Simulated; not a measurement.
# MoSi2N4/MoSi2N4 (MoSi2N4 type bilayer): band gap by G0W0 on PBE, part 2 of 3

How far does one-shot GW move the PBE gap of MoSi2N4/MoSi2N4 (MoSi2N4 type bilayer)?

PBE, then G0W0 on it, plane waves, PAW. Known limits of the many-body steps: finite bands, screening cutoff and k mesh; no spin-orbit coupling in G0W0; screening cutoff under 40 eV in some runs.

So far. Step 2 (Relaxing the structure): The program's warnings for this run: xc potential rough in thin density.

## Step 3: The PBE band structure

Levels along a band path and on the mesh show where this functional puts the band edges.

This step: DFT, PBE, plane waves, PAW; PAW set soft_1.

The cell differs from the one that the last finished run ended in (c 61.400 → 57.900 Å).

input.yaml

```yaml
crystal:
  lattice:
    - [2.8930144177, 0.0, 0.0]
    - [-1.4465072088, 2.5054239792, 0.0]
    - [0.0, 0.0, 57.9]
  atoms:
    - { symbol: Mo, position: [0.0, 0.0, 0.4104804936] }
    - { symbol: "N", position: [0.3333333333, 0.6666666667, 0.4319520247] }
    - { symbol: "N", position: [0.3333333333, 0.6666666667, 0.3890019749] }
    - { symbol: Si, position: [0.3333333333, 0.6666666667, 0.4619885964] }
    - { symbol: Si, position: [0.3333333333, 0.6666666667, 0.3589549054] }
    - { symbol: "N", position: [0.6666666667, 0.3333333333, 0.4707827309] }
    - { symbol: "N", position: [0.6666666667, 0.3333333333, 0.3501284131] }
    - { symbol: Mo, position: [0.0, 0.0, 0.5895195064] }
    - { symbol: "N", position: [0.3333333333, 0.6666666667, 0.6109980251] }
    - { symbol: "N", position: [0.3333333333, 0.6666666667, 0.5680479753] }
    - { symbol: Si, position: [0.3333333333, 0.6666666667, 0.6410450946] }
    - { symbol: Si, position: [0.3333333333, 0.6666666667, 0.5380114036] }
    - { symbol: "N", position: [0.6666666667, 0.3333333333, 0.6498715869] }
    - { symbol: "N", position: [0.6666666667, 0.3333333333, 0.5292172691] }
  periodic: [true, true, false]
kpoints:
  mp_grid: { grid: [9, 9, 1] }
  band_path:
    path:
      - [0, 0, 0]
      - [0.5, 0, 0]
      - [0.3333333333333, 0.3333333333333, 0]
      - [0, 0, 0]
    npoints: 10
hamiltonian:
  xc: pbe
  pseudopotentials: { kind: paw, paw: { folder: soft_1 } }
scf:
  occupations: { method: fermi_dirac, width: 0.02 }
  n_extra_bands: 8
output:
  eigenvalues: true
  forces: true
  stress: true
  write_density: true
  write_potential: true
  elf: true
  volumetric_format: npy
```

Run with:

```sh
> dft run input.yaml --threads 8 --pin off --max-ram 17510MiB --backend cpu --events-out ev --progress --plain --runs-dir out
```

Numbers of over 12 decimals in the logs are rounded to 6 here.

Output:

```text
[...]
Crystal: 14 atoms, lattice volume = 419.672 Å³
Basis set: ecut = 420 eV, 8173 PW (Γ), exchange–correlation on 40×40×800 points (8 copies of the dense FFT grid, shifted against one another)
Bands: 50, of which v1, the nominal top of the filled ones, is band 42 counted from 1 (41 counted from 0)
Symmetry: 12 space group operations
[...]
k-points: 12 of 81 (time reversal used)
[...]
SCF iter   1: F=—  HF=-15559.698977 eV  |F-HF|=—  |Δ(HF+E_count)|=         —  Δρ=1.21e-1  dr2=7.33e1  ethr=3.10e-3  ⟨swp⟩=14.4  Hψ=4712  notcnv=0
[...]
SCF iter  13: F=-15540.185089 eV  HF=-15540.185089 eV  |F-HF|=2.85e-8  |Δ(HF+E_count)|=   1.03e-8  Δρ=2.83e-6  dr2=3.62e-8  ethr=1.19e-10  ⟨swp⟩=31.7  Hψ=8446  notcnv=0
SCF 1 converged in 13 iterations: F = -15540.185089 eV  dr2 = 3.62e-8
[...]
NSCF: frozen V_eff on 31 k-points
[...]
SCF converged after 13 iterations
Free energy (F): -15540.185089 eV
[...]
Internal energy: -15540.185089 eV  (E = F + TS)
E sigma→0 (E₀):  -15540.185089 eV
Fermi energy:    -4.485355 eV
[...]
--- Forces (eV/Å), atoms counted from 1 ---
  atom   1  Mo    -0.00000000     0.00000000    -0.01101996
  atom   2  N      0.00000000     0.00000000     0.00348060
  atom   3  N      0.00000000     0.00000000    -0.00873308
  atom   4  Si     0.00000000     0.00000000     0.05051505
  atom   5  Si     0.00000000     0.00000000    -0.13406792
  atom   6  N     -0.00000000    -0.00000000     0.02657202
  atom   7  N     -0.00000000    -0.00000000    -0.06798545
  atom   8  Mo     0.00000000     0.00000000     0.01101996
  atom   9  N      0.00000000     0.00000000     0.00873308
  atom  10  N      0.00000000     0.00000000    -0.00348060
  atom  11  Si     0.00000000     0.00000000     0.13406792
  atom  12  Si     0.00000000     0.00000000    -0.05051505
  atom  13  N      0.00000000    -0.00000000     0.06798545
  atom  14  N     -0.00000000    -0.00000000    -0.02657202
  max |Σ_I F_I| component: 1.48e-15 eV/Å
--- 2D stress c σ (N/m, compression-positive) ---
        8.848320       0.000000       0.000000
        0.000000       8.848320       0.000000
        0.000000       0.000000       0.000000
  P = ½ c Tr σ = 8.8483 N/m
--- Band table (eV; the first three rows and the last of 12) ---
  k-point 0: bands = [... 38 lower, -7.8418, -7.5477, -5.4103, -5.3479, -2.5637, -2.5637, -2.5635, -2.5635, ... 4 higher]
  k-point 1: bands = [... 38 lower, -7.5775, -7.4201, -5.6465, -5.6189, -2.7592, -2.6997, -2.6048, -2.6045, ... 4 higher]
  k-point 2: bands = [... 38 lower, -7.7138, -7.5298, -6.3495, -6.3406, -2.6737, -2.6556, -2.6551, -2.6080, ... 4 higher]
  k-point 11: bands = [... 38 lower, -7.6624, -7.4934, -5.7115, -5.6882, -3.5959, -3.5959, -1.3030, -1.2687, ... 4 higher]
```

Elapsed: 11 s, on 8 threads of Arm Neoverse V2, shared host; peak memory 1.5 GiB; 87 s of CPU time.

In the SCF lines HF is the Harris–Foulkes energy and dr2 the Hartree energy of the density residual, in eV; the loop may stop once dr2 is under the threshold and the program's other checks hold. Hψ counts applications of the Hamiltonian.

Numbers from this step:

* filled bands: 42
* gap: 1.752 eV
* valence top at: Γ
* conduction bottom at: K
* least direct gap: 2.092 eV
* cell height: 57.9 Å
* thickness between outer atoms: 17.36 Å
* ionisation potential (top face): 5.348 eV
* electron affinity (top face): 3.596 eV

Over mesh and path the gap is 1.752 eV, from k = Γ to k = (0.333, 0.333, 0.000). The least direct gap found is 2.092 eV, at k = (0.333, 0.333, 0.000). The program's warnings for this run: xc potential rough in thin density.

The electronic bands at the labelled points (eV, zero at the top of the highest nominally filled band):

| point | band 39 | band 40 | band 41 | band 42 | band 43 | band 44 | band 45 | band 46 |
| --- | --- | --- | --- | --- | --- | --- | --- | --- |
| Γ | -2.49 | -2.20 | -0.06 | 0.00 | 2.78 | 2.78 | 2.78 | 2.78 |
| halfway | -2.38 | -2.18 | -1.15 | -1.13 | 2.70 | 2.70 | 2.72 | 2.78 |
| M | -1.99 | -1.84 | -1.07 | -1.03 | 2.32 | 2.45 | 2.81 | 2.94 |
| halfway | -2.16 | -2.00 | -0.77 | -0.74 | 2.44 | 2.44 | 3.56 | 3.70 |
| K | -2.31 | -2.15 | -0.36 | -0.34 | 1.75 | 1.75 | 4.04 | 4.08 |
| halfway | -2.37 | -2.28 | -1.32 | -1.32 | 2.69 | 2.74 | 2.95 | 2.95 |
| Γ | -2.49 | -2.20 | -0.06 | 0.00 | 2.78 | 2.78 | 2.78 | 2.78 |

ELF in the ca plane at fractional y = 0.667, with atoms of N and Si within 0.2 Å of it. It is the smooth field of the valence electrons, not physical close to the nuclei.

Values, 5 rows by 16 columns, each cell a mean:
```
0.11 0.59 0.62 0.10 0.43 0.69 0.25 0.14 0.30 0.22 0.13 0.37 0.69 0.39 0.04 0.00
0.32 0.59 0.56 0.07 0.35 0.70 0.32 0.48 0.28 0.32 0.44 0.40 0.68 0.28 0.02 0.00
0.73 0.28 0.27 0.02 0.15 0.34 0.51 0.66 0.44 0.56 0.69 0.40 0.33 0.09 0.01 0.00
0.77 0.26 0.19 0.02 0.11 0.25 0.57 0.52 0.46 0.54 0.60 0.46 0.23 0.07 0.00 0.00
0.49 0.52 0.49 0.05 0.28 0.63 0.38 0.67 0.32 0.43 0.63 0.39 0.62 0.20 0.01 0.00
```
Columns run along c (16.0 Å, from fractional 0.44 to 0.72 of the cell), rows up along a (2.9 Å). Atoms in or near the plane, at fractional coordinates: Si at (0.46, 0.33), N at (0.61, 0.33), N at (0.57, 0.33), Si at (0.64, 0.33), Si at (0.54, 0.33).

Valence density in the ca plane at fractional y = 0.667, with atoms of N and Si within 0.2 Å of it. It is the smooth field of the valence electrons, not physical close to the nuclei.

Ten steps, logarithmic in the rise over the least value, from '0' (0.0 e/Å³) to '9' (3.4 e/Å³), each cell a mean:
```
00000000000135665433345777543334566531012456
00000000000135665433345777543334566531112456
00000000000134665445566666665444566431012356
00000000000124555567887656788765555421001345
00000000000123443578998656899875344321001344
00000000000123443578998656899875344321001344
00000000000124554567887656788765455421001345
00000000000134565445666666666544565431012356
```
Columns run along c (16.0 Å, from fractional 0.26 to 0.54 of the cell), rows up along a (2.9 Å). Atoms in or near the plane, at fractional coordinates: N at (0.43, 0.33), N at (0.39, 0.33), Si at (0.46, 0.33), Si at (0.36, 0.33).

## Step 4: One-shot GW

G0W0 replaces the xc potential by a self-energy built once from the orbitals of the start. Levels are corrected in the window of bands that the input names, at points of the mesh.

This step: G0W0 on PBE, plane waves, PAW; PAW set soft_1.

input.yaml: that of step 3 with these lines changed.

```diff
@@ -22,10 +22,3 @@
 kpoints:
-  mp_grid: { grid: [9, 9, 1] }
-  band_path:
-    path:
-      - [0, 0, 0]
-      - [0.5, 0, 0]
-      - [0.3333333333333, 0.3333333333333, 0]
-      - [0, 0, 0]
-    npoints: 10
+  mp_grid: { grid: [6, 6, 1] }
 hamiltonian:
@@ -34,11 +27,9 @@
 scf:
-  occupations: { method: fermi_dirac, width: 0.02 }
-  n_extra_bands: 8
-output:
-  eigenvalues: true
-  forces: true
-  stress: true
-  write_density: true
-  write_potential: true
-  elf: true
-  volumetric_format: npy
+  occupations: { method: fixed }
+  convergence: { dr2_threshold: 1.0e-10 }
+gw:
+  n_empty_bands: 388
+  ecut_chi: 55.0
+  qp_bands: [v4, c4]
+  qp_kpoints: band_edges
+  screening: { model: contour_deformation }
```

Output:

```text
[...]
Crystal: 14 atoms, lattice volume = 419.672 Å³
Basis set: ecut = 420 eV, 8173 PW (Γ)
Bands: 56, of which v1, the nominal top of the filled ones, is band 42 counted from 1 (41 counted from 0)
Symmetry: 12 space group operations
[...]
k-points: 7 of 36 (time reversal used)
[...]
SCF iter   1: F=—  HF=-15559.690593 eV  |F-HF|=—  |Δ(HF+E_count)|=         —  Δρ=1.21e-1  dr2=7.32e1  ethr=3.10e-3  ⟨swp⟩=7.4  Hψ=2293  notcnv=0  defer=78
[...]
SCF iter  17: F=-15540.181558 eV  HF=-15540.181558 eV  |F-HF|=9.86e-10  |Δ(HF+E_count)|=   1.01e-9  Δρ=5.83e-8  dr2=2.63e-11  ethr=1.00e-12  ⟨swp⟩=2.7  Hψ=1072  notcnv=0
SCF 1 converged in 17 iterations: F = -15540.181558 eV  dr2 = 2.63e-11
[...]
G₀W₀ screening: q 1/7
[... further progress lines ...]
SCF converged after 17 iterations
Free energy (F): -15540.181558 eV
[...]
Internal energy: -15540.181558 eV  (E = F + TS)
E sigma→0 (E₀):  -15540.181558 eV
Fermi energy:    -5.350166 eV
[...]
--- Band table (eV; the first three rows and the last of 7) ---
  k-point 0: bands = [... 38 lower, -7.8428, -7.5486, -5.4126, -5.3502, -2.5647, -2.5647, -2.5644, -2.5644, ... 10 higher]
  k-point 1: bands = [... 38 lower, -7.6311, -7.4751, -5.9838, -5.9726, -2.7499, -2.6787, -2.6404, -2.6400, ... 10 higher]
  k-point 2: bands = [... 38 lower, -7.6453, -7.4304, -6.6413, -6.6037, -2.5350, -2.5344, -2.5213, -2.4666, ... 10 higher]
  k-point 6: bands = [... 38 lower, -7.6625, -7.4936, -5.7119, -5.6886, -3.5986, -3.5986, -1.3032, -1.2689, ... 10 higher]
  ° read free of the cell's end (the report's vacuum.weakly_bound_levels)
--- G₀W₀: contour deformation, 6 samples at zero and on the imaginary axis and 2 off it, 36 q-points, 388 empty bands' worth ---
  eigenvalues of the whole cell's RPA ε∞ on this k-mesh (on a slab, of 1 + 4πα/V) = 1.2646, 3.8048, 3.8048; static W/v taken at q = 0 is 0.356942
  bands read: the sum over 430 bands ends inside a degenerate multiplet in 1 slot, whose members it reads at an even weight; the widest, k=0: bands 430 to 431 (counted from 1) at 1/2 each
  gw.qp_kpoints: band_edges: 6 of 7 stored k-points solved, in 1 pass; an edge of the gap read off the rows below is read off those points alone
    valence top: of the k-points left out ik 4 came nearest to being solved in a further pass, in band 42 (counted from 1, as in the quasiparticle table): it holds the edge there only if its correction is more favourable than any solved in that band by at least 1.278 eV; those differ by 0.254 eV
    conduction bottom: of the k-points left out ik 4 came nearest to being solved in a further pass, in band 43 (counted from 1, as in the quasiparticle table): it holds the edge there only if its correction is more favourable than any solved in that band by at least 0.666 eV; those differ by 0.357 eV
    ik  band        ε_KS         Σx   Σc(E_QP)       V_xc       Z   E_QP_lin       E_QP  E_QP is
     0    39     -7.8428   -21.0723     3.6773   -17.1983  0.7594    -8.0404    -8.0396  root
     0    40     -7.5486   -21.4218     3.6860   -17.5916  0.7622    -7.6932    -7.6928  root
     0    41     -5.4126   -20.9615     1.3967   -19.8688  0.7611    -5.1098    -5.1086  root
     0    42     -5.3502   -21.1029     1.4401   -19.9830  0.7615    -5.0312    -5.0299  root
     0    43     -2.5647   -15.2346    -3.8079   -20.2126  0.7529    -1.3585    -1.3945  root
     0    44     -2.5647   -15.2346    -3.8079   -20.2126  0.7529    -1.3585    -1.3945  root
     0    45     -2.5644   -15.2358    -3.8077   -20.2138  0.7529    -1.3582    -1.3941  root
     0    46     -2.5644   -15.2358    -3.8077   -20.2138  0.7529    -1.3582    -1.3941  root
     1    39     -7.6311   -21.5502     3.6713   -17.8189  0.7578    -7.6913    -7.6912  root
     1    40     -7.4751   -21.6626     3.6836   -17.9065  0.7600    -7.5476    -7.5475  root
     1    41     -5.9838   -20.9183     1.6975   -19.4688  0.7560    -5.7367    -5.7358  root
     1    42     -5.9726   -20.9245     1.7038   -19.4695  0.7563    -5.7249    -5.7240  root
     1    43     -2.7499   -14.6078    -3.7903   -19.4695  0.7627    -1.6515    -1.6785  root
     1    44     -2.6787   -14.8710    -3.7866   -19.7616  0.7600    -1.5444    -1.5747  root
     1    45     -2.6404   -15.4767    -3.8888   -20.5293  0.7534    -1.4416    -1.4766  root
     1    46     -2.6400   -15.4781    -3.8887   -20.5307  0.7534    -1.4410    -1.4760  root
     2    39     -7.6453   -21.1786     3.6795   -17.2787  0.7576    -7.8666    -7.8656  root
     2    40     -7.4304   -21.4410     3.6645   -17.5943  0.7602    -7.6132    -7.6126  root
     2    41     -6.6413   -20.2686     1.8646   -18.5290  0.7541    -6.5165    -6.5162  root
     2    42     -6.6037   -20.3841     1.9202   -18.5899  0.7548    -6.4781    -6.4778  root
     2    43     -2.5350   -16.3007    -4.3392   -21.8203  0.7498    -1.3160    -1.3546  root
     2    44     -2.5344   -16.3029    -4.3392   -21.8227  0.7497    -1.3152    -1.3538  root
     2    45     -2.5213   -14.2552    -4.0721   -19.3965  0.7614    -1.4226    -1.4521  root
     2    46     -2.4666   -14.6542    -4.0767   -19.8288  0.7578    -1.3358    -1.3688  root
     3    39     -7.3438   -21.7507     3.4446   -18.4747  0.7510    -7.1757    -7.1751  root
     3    40     -7.1931   -21.5856     3.7319   -17.6355  0.7619    -7.4122    -7.4114  root
     3    41     -6.4144   -20.0779     1.7946   -18.3900  0.7618    -6.3079    -6.3077  root
     3    42     -6.3830   -20.1842     1.8520   -18.4401  0.7620    -6.2752    -6.2750  root
     3    43     -3.0318    -8.4734    -4.1520   -13.4486  0.8010    -2.1963    -2.2087  root
     3    44     -2.8948    -8.7231    -4.1974   -13.7932  0.7976    -2.0073    -2.0222  root
     3    45     -2.5370    -9.3148    -4.2186   -14.4745  0.7902    -1.5764    -1.5959  root
     3    46     -2.4083   -10.1253    -4.2985   -15.4073  0.7843    -1.4015    -1.4247  root
     5    39     -7.5899   -21.4258     3.7400   -17.4435  0.7568    -7.8333    -7.8321  root
     5    40     -7.4250   -21.6045     3.7349   -17.6496  0.7597    -7.6459    -7.6450  root
     5    41     -6.3318   -20.8479     1.7401   -19.3504  0.7567    -6.0902    -6.0893  root
     5    42     -6.3015   -20.9485     1.7960   -19.3959  0.7571    -6.0591    -6.0582  root
     5    43     -2.7967   -16.8616    -3.8416   -21.8455  0.7504    -1.6203    -1.6544  root
     5    44     -2.7875   -16.9205    -3.8417   -21.9094  0.7499    -1.6057    -1.6403  root
     5    45     -1.6618   -15.4839    -4.8492   -21.4874  0.7418    -0.4617    -0.5075  root
     5    46     -1.6478   -16.7634    -4.9204   -22.8740  0.7326    -0.4047    -0.4576  root
     6    39     -7.6625   -21.0114     3.4968   -17.1528  0.7578    -8.0273    -8.0244  root
     6    40     -7.4936   -21.1600     3.4493   -17.4092  0.7617    -7.7969    -7.7951  root
     6    41     -5.7119   -20.8800     1.2641   -19.9751  0.7617    -5.3543    -5.3527  root
     6    42     -5.6886   -20.9573     1.3132   -20.0058  0.7619    -5.3284    -5.3269  root
     6    43     -3.5986   -17.2280    -3.2416   -21.5659  0.7565    -2.4771    -2.5024  root
     6    44     -3.5986   -17.2280    -3.2416   -21.5659  0.7565    -2.4771    -2.5024  root
     6    45     -1.3032   -15.8953    -5.0264   -22.0581  0.7334    -0.1158    -0.1668  root
     6    46     -1.2689   -16.1717    -5.0611   -22.3836  0.7304    -0.0640    -0.1182  root
```

Run time: 3.4 min. Hardware: 8 threads; peak memory 7.7 GiB.

This step gave:

```
bands summed                                    : 430
plane waves in the screening matrix             : 389
q-points in the mesh                            : 36
G0W0 gap over the corrected points              : 2.528 eV
k of the valence top                            : 0, 0, 0
k of the conduction bottom                      : 0.3333, 0.3333, 0
starting gap on the mesh                        : 1.752 eV
Z at the valence top                            : 0.7615
Z at the conduction bottom                      : 0.7565
least direct G0W0 gap over the corrected points : 2.824 eV
```

Over 6 of 7 irreducible mesh points the G0W0 gap is 2.528 eV, from k = Γ to k = (0.333, 0.333, 0.000). The PBE gap of this run on the mesh is 1.752 eV. The two states that bound the G0W0 gap lie that far apart at the start, so the correction of the gap is 2.528 − 1.752 = +0.776 eV. The start of this run differs from the step before in mesh (9×9×1 and 6×6×1).

Labels follow the order of the start: v1 is the top filled band, c1 the lowest empty one; levels that stay degenerate share a row, the window can cut a multiplet, doubted levels are not marked in this list, bands outside the window were not corrected, and the list may be a part of the corrected levels. Levels before and after the correction, in eV, zero at the valence-band top of each column:

|  | conduction bottom | valence top |
| --- | --- | --- |
| Kohn-Sham | 1.75 | 0.00 |
| G0W0 | 2.53 | 0.00 |

|  | level | occupation | energy (eV) |
| --- | --- | --- | --- |
| Kohn-Sham | Γ v3 | 2 | -2.198 |
| Kohn-Sham | Γ v2 | 2 | -0.062 |
| Kohn-Sham | Γ v1 | 2 | 0.000 |
| Kohn-Sham | Γ c1-c3 | 0 | 2.786 |
| Kohn-Sham | (0.333 0.333 0) v3 | 2 | -2.143 |
| Kohn-Sham | (0.333 0.333 0) v2 | 2 | -0.362 |
| Kohn-Sham | (0.333 0.333 0) v1 | 2 | -0.338 |
| Kohn-Sham | (0.333 0.333 0) c1-c2 | 0 | 1.752 |
| Kohn-Sham | (0.333 0.333 0) c3 | 0 | 4.047 |
| G0W0 | Γ v3 | 2 | -2.663 |
| G0W0 | Γ v2 | 2 | -0.079 |
| G0W0 | Γ v1 | 2 | 0.000 |
| G0W0 | Γ c1-c3 | 0 | 3.635 |
| G0W0 | (0.333 0.333 0) v3 | 2 | -2.765 |
| G0W0 | (0.333 0.333 0) v2 | 2 | -0.323 |
| G0W0 | (0.333 0.333 0) v1 | 2 | -0.297 |
| G0W0 | (0.333 0.333 0) c1-c2 | 0 | 2.528 |
| G0W0 | (0.333 0.333 0) c3 | 0 | 4.863 |

The parts of the quasiparticle energy for the two states that bound the G0W0 gap, in eV on the run's own scale (QP = start + Σx + Σc − Vxc, with Σc at the quasiparticle energy):

| edge | k | band | start | Σx | Σc | Vxc | Z | QP |
| --- | --- | --- | --- | --- | --- | --- | --- | --- |
| valence top | Γ | 42 | −5.350 | −21.103 | 1.440 | −19.983 | 0.761 | −5.030 |
| conduction bottom | (0.333, 0.333, 0.000) | 43 | −3.599 | −17.228 | −3.242 | −21.566 | 0.756 | −2.502 |

[end of part 2 of 3]

[Paths, hosts, dates, memory and timing lines, banners, echoed tables and standing remarks are left out of the program output.]

[Logs are printed without paths, hosts, clocks, repeated set-up lines and the standing remarks that a program may print on its own settings, such as how far it seeks lower states.]

[Runs of the session that timed out or met a known fault of the program may be left out.]

[Cells called generated may have been cut or substituted from an entry of the Crystallography Open Database or the Materials Project.]

[Hosts, paths, dates, database ids (printed as entryN), source tags and the programs' standing remarks are cut or masked in the printed files.]
